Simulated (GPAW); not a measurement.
**Near-edge structure at the As K edge of zinc-blende (AlAs)₁₋ₓ(InAs)ₓ at x = 0.75**

What does the As K edge look like in zinc-blende (AlAs)₁₋ₓ(InAs)ₓ at x = 0.75?

Program: GPAW 26.7.0. Level of theory: X-ray absorption from dipole matrix elements to empty bands, plane-wave PAW PBE. Results are calculated unless marked as measured.

## (1) The structure

The cell holds 16 atoms: 6 In, 8 As and 2 Al. Its edges and angles: a = 8.427 Å, b = 8.427 Å, c = 8.427 Å, α = 60.0°, β = 60.0°, γ = 60.0°. 16-atom zinc-blende cell, 6 of 8 Al sites taken by In at random, lattice constants typed for the ends and interpolated (Vegard).

## (2) Relaxation

The cell was built by hand, so its atoms are relaxed first: near-edge features follow bond lengths closely.

relax.py

```python
import numpy as np
from ase import Atoms
from ase.parallel import parprint, paropen
from gpaw import GPAW, PW, FermiDirac, Mixer, MixerDif, setup_paths
from ase.optimize import BFGS

atoms = Atoms('InAsInAsInAsInAsInAsInAsAlAsAlAs',
    cell=[[0, 5.95875, 5.95875],
     [5.95875, 0, 5.95875],
     [5.95875, 5.95875, 0]],
    scaled_positions=[[0.998592, 0.997254, 0.997389],
     [0.126168, 0.125374, 0.125554],
     [0.999947, 0.998417, 0.49832],
     [0.127175, 0.126405, 0.622969],
     [0.999535, 0.499227, 0.998249],
     [0.12599, 0.624475, 0.124785],
     [0.997471, 0.501881, 0.50058],
     [0.126553, 0.624658, 0.627303],
     [0.501221, 0.000009, 0.998891],
     [0.624323, 0.124218, 0.126943],
     [0.499402, 0.999582, 0.502316],
     [0.625537, 0.126227, 0.622],
     [0.50183, 0.501468, 0.001897],
     [0.627871, 0.624241, 0.126259],
     [0.500615, 0.49987, 0.495262],
     [0.626547, 0.624832, 0.625072]],
    pbc=True)
atoms.calc = GPAW(legacy_gpaw=True, mode=PW(400, force_complex_dtype=True), xc='PBE', setups={},
    kpts={'size': (3, 3, 3), 'gamma': True}, occupations=FermiDirac(0.08),
    charge=0, mixer=Mixer(0.1, 5, 50), maxiter=150,
    convergence={'density': 0.0001, 'eigenstates': 1e-6}, txt='relax.txt')
steps = []
opt = BFGS(atoms, logfile='-')
opt.attach(lambda: steps.append([atoms.get_potential_energy(), float(np.linalg.norm(atoms.get_forces(), axis=1).max())]))
done = opt.run(fmax=0.05, steps=30)
out = dict(done=bool(done), steps=steps, frac=atoms.get_scaled_positions().tolist())
import json
with paropen('out.json', 'w') as f:
    json.dump(out, f)
```

Run with:

```sh
> OMP_NUM_THREADS=1 mpirun -n 4 gpaw python relax.py
```

Numbers of over 12 decimals in the logs are rounded to 6 here.

What it wrote:

```text
Input parameters:
  convergence: {density: 0.0001,
                eigenstates: 1e-06}
  kpts: {gamma: True,
         size: (3, 3, 3)}
  maxiter: 150
  mixer: {backend: pulay,
          beta: 0.1,
          method: separate,
          nmaxold: 5,
          weight: 50}
  mode: {ecut: 400.0,
         force_complex_dtype: True,
         name: pw}
  occupations: {fixmagmom: False,
                name: fermi-dirac,
[...]
No difference between direct/indirect transitions

Forces in eV/Ang:
[...]
14 Al   -0.00477    0.00071    0.02833
 15 As    0.00538    0.00084    0.02331
Step     Time          Energy          fmax
BFGS:    0 02:28:14      -64.489913        1.536379
BFGS:    1 02:28:50      -64.631765        1.274029
BFGS:    2 02:29:34      -64.971854        0.227192
BFGS:    3 02:30:01      -64.975901        0.193204
BFGS:    4 02:30:37      -64.984760        0.040245
[key lines of the parts left out:]
Converged after 8 iterations.
Dipole moment: (-21.607922, -22.204113, -19.349174) |e|*Ang
Free energy:    -64.984760
Fermi level: 4.92951
```

Run time: 3.5 min. Hardware: 4 MPI ranks of Arm Neoverse V2, shared host; peak memory 0.38 GiB; 14 min of CPU time.

In 4 steps the energy fell by 495 meV (energies extrapolated to zero smearing) and the largest force to 0.040 eV/Å. Atom 16 (As; the text counts from 1, the script from 0) is among those that moved most, by 0.14 Å.

## (3) Ground state of the crystal

A plain self-consistent run shows whether there is a gap, which decides the set-up of the core-hole run.

scf.py

```python
import numpy as np
from ase import Atoms
from ase.parallel import parprint, paropen
from gpaw import GPAW, PW, FermiDirac, Mixer, MixerDif, setup_paths
from gpaw.test import gen
setup_paths.insert(0, '.')
gen('As', name='nch1s', xcname='PBE', corehole=(1, 0, 0), write_xml=True)
from gpaw.mpi import world
world.barrier()

atoms = Atoms('InAsInAsInAsInAsInAsInAsAlAsAlAs',
    cell=[[0, 5.95875, 5.95875],
     [5.95875, 0, 5.95875],
     [5.95875, 5.95875, 0]],
    scaled_positions=[[0.9988587, 0.9981654, 0.9992437],
     [0.1255071, 0.1231986, 0.1239394],
     [0.000071, 0.9989503, 0.4994068],
     [0.124768, 0.126035, 0.6236987],
     [0.0005394, 0.4997587, 0.9998292],
     [0.1425355, 0.6188162, 0.1193914],
     [0.9982948, 0.5028592, 0.4997367],
     [0.1424111, 0.6195042, 0.619336],
     [0.5020466, 0.0001114, 0.9987095],
     [0.6194567, 0.1414701, 0.1202877],
     [0.5013666, 0.9978657, 0.5009463],
     [0.6205689, 0.1416187, 0.6183765],
     [0.501278, 0.5002512, 0.0006317],
     [0.6158815, 0.6154917, 0.1348365],
     [0.5010733, 0.5004082, 0.4988279],
     [0.6140907, 0.6136218, 0.636572]],
    pbc=True)
atoms.calc = calc = GPAW(legacy_gpaw=True, mode=PW(400, force_complex_dtype=True), xc='PBE', setups={5: 'nch1s'},
    kpts={'size': (3, 3, 3), 'gamma': True}, occupations=FermiDirac(0.05),
    charge=0, mixer=Mixer(0.1, 5, 50), maxiter=150,
    convergence={'density': 0.0001, 'eigenstates': 1e-6}, txt='scf.txt')
energy = atoms.get_potential_energy() + calc.get_reference_energy()
ef = calc.get_fermi_level()
out = dict(energy=energy, fermi=ef, forces=atoms.get_forces().tolist())
parprint(f'all-electron energy {energy:.4f} eV, Fermi level {ef:.4f} eV')
ev = np.array([[calc.get_eigenvalues(k, s) for k in range(len(calc.get_ibz_k_points()))] for s in range(calc.get_number_of_spins())])
out['homo'], out['lumo'], out['counts'] = ev[ev < ef].max(), ev[ev > ef].min(), sorted(set((ev < ef).sum((0, 2)).tolist()))
out['filled'] = (ev[:, 0] < ef).sum(1).tolist()
import json
with paropen('out.json', 'w') as f:
    json.dump(out, f)
```

Run with:

```sh
> OMP_NUM_THREADS=1 mpirun -n 4 gpaw python scf.py
```

What it wrote:

```text
Input parameters:
  convergence: {density: 0.0001,
                eigenstates: 1e-06}
  kpts: {gamma: True,
         size: (3, 3, 3)}
  maxiter: 150
  mixer: {backend: pulay,
          beta: 0.1,
          method: separate,
          nmaxold: 5,
          weight: 50}
  mode: {ecut: 400.0,
         force_complex_dtype: True,
         name: pw}
  occupations: {fixmagmom: False,
                name: fermi-dirac,
                width: 0.05}
  setups: {5: nch1s}
  xc: PBE

Initialize ...

[... PAW data sets ...]

Reference energy: -1465083.154102  # eV

Spin-paired calculation

[... convergence settings ...]
Symmetries present (total): 1
  [... symmetry matrices ...]

27 k-points: 3 x 3 x 3 Monkhorst-Pack grid
14 k-points in the irreducible part of the Brillouin zone
       k-points in crystal coordinates                weights
   0:     0.00000000    0.00000000    0.00000000          1/27
   1:     0.00000000    0.00000000    0.33333333          2/27
   2:     0.00000000    0.33333333   -0.33333333          2/27
   3:     0.00000000    0.33333333    0.00000000          2/27
   4:     0.00000000    0.33333333    0.33333333          2/27
   5:     0.33333333   -0.33333333   -0.33333333          2/27
   6:     0.33333333   -0.33333333    0.00000000          2/27
   7:     0.33333333   -0.33333333    0.33333333          2/27
   8:     0.33333333    0.00000000   -0.33333333          2/27
   9:     0.33333333    0.00000000    0.00000000          2/27
          ...
  13:     0.33333333    0.33333333    0.33333333          2/27

Wave functions: Plane wave expansion
  Cutoff energy: 400.000 eV
  Number of coefficients (min, max): 7668, 7727
  Pulay-stress correction: 0.000000 eV/Ang^3 (de/decut=0.000000)
  Using FFTW library
  Wavefunction extrapolation:
    Improved wavefunction reuse through dual PAW basis

Occupation numbers: Fermi-Dirac:
  width: 0.0500  # eV

Eigensolver
   Davidson(niter=2)

Densities:
  Coarse grid: 40*40*40 grid
  Fine grid: 80*80*80 grid
  Total Charge: 0.000000

Density mixing:
  Method: separate
  Backend: pulay
  Linear mixing parameter: 0.1
  old densities: 5
  Width of damping distribution: 1.1
  Damping of long wavelength oscillations: 50

[... Hamiltonian set-up ...]
Number of atoms: 16
Number of atomic orbitals: 94
Number of bands in calculation: 79
Number of valence electrons: 124
Bands to converge: occupied

... initialized

Initializing position-dependent things.

Density initialized from atomic densities
Creating initial wave functions:
  79 bands from LCAO basis set

                                       In

                       In

                            In
                         As

                As
                     Al
                  As
            Al         In In
         As            As
              As            In

                As

       As

Atomic positions and initial magnetic moments

Positions:
   0 In    11.902061   11.906193   11.899767    ( 0.0000,  0.0000,  0.0000)
   1 As     1.472634    1.486389    1.481975    ( 0.0000,  0.0000,  0.0000)
   2 In     8.928335    2.976263    5.952918    ( 0.0000,  0.0000,  0.0000)
   3 As     4.467476    4.459926    1.494472    ( 0.0000,  0.0000,  0.0000)
   4 In     8.935669    5.960946    2.981151    ( 0.0000,  0.0000,  0.0000)
   5 As     4.398795    1.560757    4.536704    ( 0.0000,  0.0000,  0.0000)
   6 In     5.974218    8.926395    8.945001    ( 0.0000,  0.0000,  0.0000)
[...]
13 As     4.471018    4.473341    7.337445    ( 0.0000,  0.0000,  0.0000)
  14 Al     5.954198    5.958161    5.967578    ( 0.0000,  0.0000,  0.0000)
  15 As     7.449592    7.452386    7.315632    ( 0.0000,  0.0000,  0.0000)

Unit cell:
           periodic     x           y           z      points  spacing
  1. axis:    yes    0.000000    5.958750    5.958750    40     0.1720
  2. axis:    yes    5.958750    0.000000    5.958750    40     0.1720
  3. axis:    yes    5.958750    5.958750    0.000000    40     0.1720

  Lengths:   8.426945   8.426945   8.426945
  Angles:   60.000000  60.000000  60.000000

Effective grid spacing dv^(1/3) = 0.1877

iter:   1   -66.671307
iter:   2   -65.985519   -2.10  -1.10
iter:   3   -65.020034   -1.70  -1.16
iter:   4   -64.975532   -2.90  -1.50
iter:   5   -65.013782c  -3.01  -1.69
iter:   6   -64.982271c  -3.04  -2.07
iter:   7   -64.979799c  -4.17  -2.48
iter:   8   -64.979787c  -5.02  -2.83
iter:   9   -64.979248c  -4.82  -2.94
iter:  10   -64.979263c  -5.63  -3.29
iter:  11   -64.979229c  -6.29c -3.39
iter:  12   -64.979261c  -5.93  -3.54
iter:  13   -64.979229c  -6.25c -3.80
iter:  14   -64.979229c  -7.68c -4.26c

Converged after 14 iterations.

Dipole moment: (-21.603449, -22.199840, -19.344652) |e|*Ang

Energy contributions relative to reference atoms: (reference = -1465083.154102)

Kinetic:       +200.301944
Potential:     -183.379622
External:        +0.000000
XC:             -83.775095
Entropy (-ST):   -0.003357
Local:           +1.875223
SIC:             +0.000000
--------------------------
Free energy:    -64.980907
Extrapolated:   -64.979229

Showing only first 2 kpts
 Kpt  Band  Eigenvalues  Occupancy
  0    60      4.70771    1.95887
  0    61      4.78926    1.80621
  0    62      4.99472    0.26549
  0    63      5.72962    0.00000

  1    60      4.44160    1.99979
  1    61      4.44339    1.99979
  1    62      6.05596    0.00000
  1    63      6.25730    0.00000

Fermi level: 4.90087

Gap: 0.205 eV
Transition (v -> c):
  (s=0, k=0, n=61, [0.00, 0.00, 0.00]) -> (s=0, k=0, n=62, [0.00, 0.00, 0.00])
No difference between direct/indirect transitions

Forces in eV/Ang:
  0 In    0.01897    0.01649   -0.01319
  1 As   -0.00677   -0.02123    0.02854
  2 In    0.01853    0.01695   -0.02108
  3 As   -0.01139   -0.00577    0.01258
  4 In    0.03192   -0.02197   -0.00068
  5 As   -0.00296   -0.00421   -0.02483
  6 In    0.01441   -0.01438   -0.00035
[...]
13 As   -0.00971   -0.00056   -0.00298
 14 Al   -0.00389    0.00167    0.02802
 15 As    0.00371    0.00353    0.02494
Scalar-relativistic atomic PBE calculation for As (Arsenic, Z=33)
Core hole in 1s state (1s occupation: 2.0)
600 radial gridpoints.
|------------------------------------------------|
|------------------------------------------------|
[... the atom generator's iteration count ...]

Energy contributions:
-------------------------
Kinetic:    +2302.762658
XC:           -83.595879
Potential:  -4479.359419
-------------------------
Total:      -2260.192640

state      eigenvalue         ekin         rmax
-----------------------------------------------
1s^2.0 :  -430.411635   551.249601        0.030
2s^2.0 :   -54.613586   106.674080        0.170
2p^6.0 :   -47.910665   103.785672        0.136
3s^2.0 :    -6.990179    24.693859        0.522
3p^6.0 :    -4.913004    22.195959        0.521
3d^10.0:    -1.493755    17.032069        0.477
4s^2.0 :    -0.532368     3.019714        1.617
4p^3.0 :    -0.190938     1.759224        1.985
-----------------------------------------------
(units: Bohr and Hartree)

Generating PAW setup
Kinetic energy of the core from tauc = 2318.288972328952
Cutoffs:
rc(s)=2.000
rc(p)=2.000
rc(d)=2.000
rc(vbar)=1.800
rc(comp)=2.000
rc(nct)=2.000

Kinetic energy of the core states: 2291.445558
Charge: 0.0
Core electrons: 28.0
Valence electrons: 5.0
Pseudo-core charge: 1.207321
Shape function alpha=2.500
Pseudo-electron charge 6.663542
state    eigenvalue         norm
--------------------------------
4s(2) :    -0.532368     1.194216
*s    :     0.467632
4p(3) :    -0.190938     1.022597
*p    :     0.809062
*d    :     0.000000
--------------------------------

Diagonalizing with gridspacing h=0.050

state   all-electron     PAW
-------------------------------
4s:      -0.532368    -0.532674
4p:      -0.190938    -0.191179
*d:                    0.035724
*f:                    0.070513
-------------------------------
all-electron energy -1465148.1333 eV, Fermi level 4.9009 eV
```

Elapsed: 67 s, on 4 MPI ranks; peak memory 0.37 GiB; 4.5 min of CPU time.

The mesh shows a gap of only 0.21 eV, so the system is treated as a metal and the core electron is put at the Fermi level (neutral cell).

## (4) Cell without a hole, the energy reference

The photon energy needs a difference of total energies, so the cell and mesh of the coming hole run are first run without a hole.

scf.py: that of step 3 with these lines changed.

```diff
@@ -32,3 +32,3 @@
 atoms.calc = calc = GPAW(legacy_gpaw=True, mode=PW(400, force_complex_dtype=True), xc='PBE', setups={5: 'nch1s'},
-    kpts={'size': (3, 3, 3), 'gamma': True}, occupations=FermiDirac(0.05),
+    kpts={'size': (3, 3, 3), 'gamma': True}, occupations=FermiDirac(0.1),
     charge=0, mixer=Mixer(0.1, 5, 50), maxiter=150,
```

What it wrote:

```text
Input parameters:
  convergence: {density: 0.0001,
                eigenstates: 1e-06}
  kpts: {gamma: True,
         size: (3, 3, 3)}
  maxiter: 150
  mixer: {backend: pulay,
          beta: 0.1,
          method: separate,
          nmaxold: 5,
          weight: 50}
  mode: {ecut: 400.0,
         force_complex_dtype: True,
         name: pw}
  occupations: {fixmagmom: False,
                name: fermi-dirac,
[...]
4s(2) :    -0.532368     1.194216
*s    :     0.467632
4p(3) :    -0.190938     1.022597
*p    :     0.809062
*d    :     0.000000
--------------------------------

Diagonalizing with gridspacing h=0.050

state   all-electron     PAW
-------------------------------
4s:      -0.532368    -0.532674
4p:      -0.190938    -0.191179
*d:                    0.035724
*f:                    0.070513
-------------------------------
all-electron energy -1465148.1321 eV, Fermi level 4.9614 eV
[key lines of the parts left out:]
Converged after 14 iterations.
Dipole moment: (-21.612292, -22.208705, -19.355400) |e|*Ang
Free energy:    -64.987135
Fermi level: 4.96141
```

Run time: 67 s. Hardware: 4 MPI ranks; peak memory 0.37 GiB.

Reference energy: -1465148.132 eV with the cores included.

(Continued in part 2 of 3.)

[Banner, clock and machine lines of the logs are left out without a mark of their own.]

[Logs are printed without paths, hosts, clocks, repeated set-up lines and the standing remarks that a program may print on its own settings, such as how far it seeks lower states.]

[Hosts, paths, dates, database ids (printed as entryN), source tags and the programs' standing remarks are cut or masked in the printed files.]

[Lists of maxima count a maximum above −3 eV only where it reaches 4 % of the highest in the window and stands out from its surroundings by 2 % of it (1.5 % where it reaches 55 %); shoulders and weaker maxima are passed over, and of the rest the first, up to two pre-edge ones and the few strongest are named.]
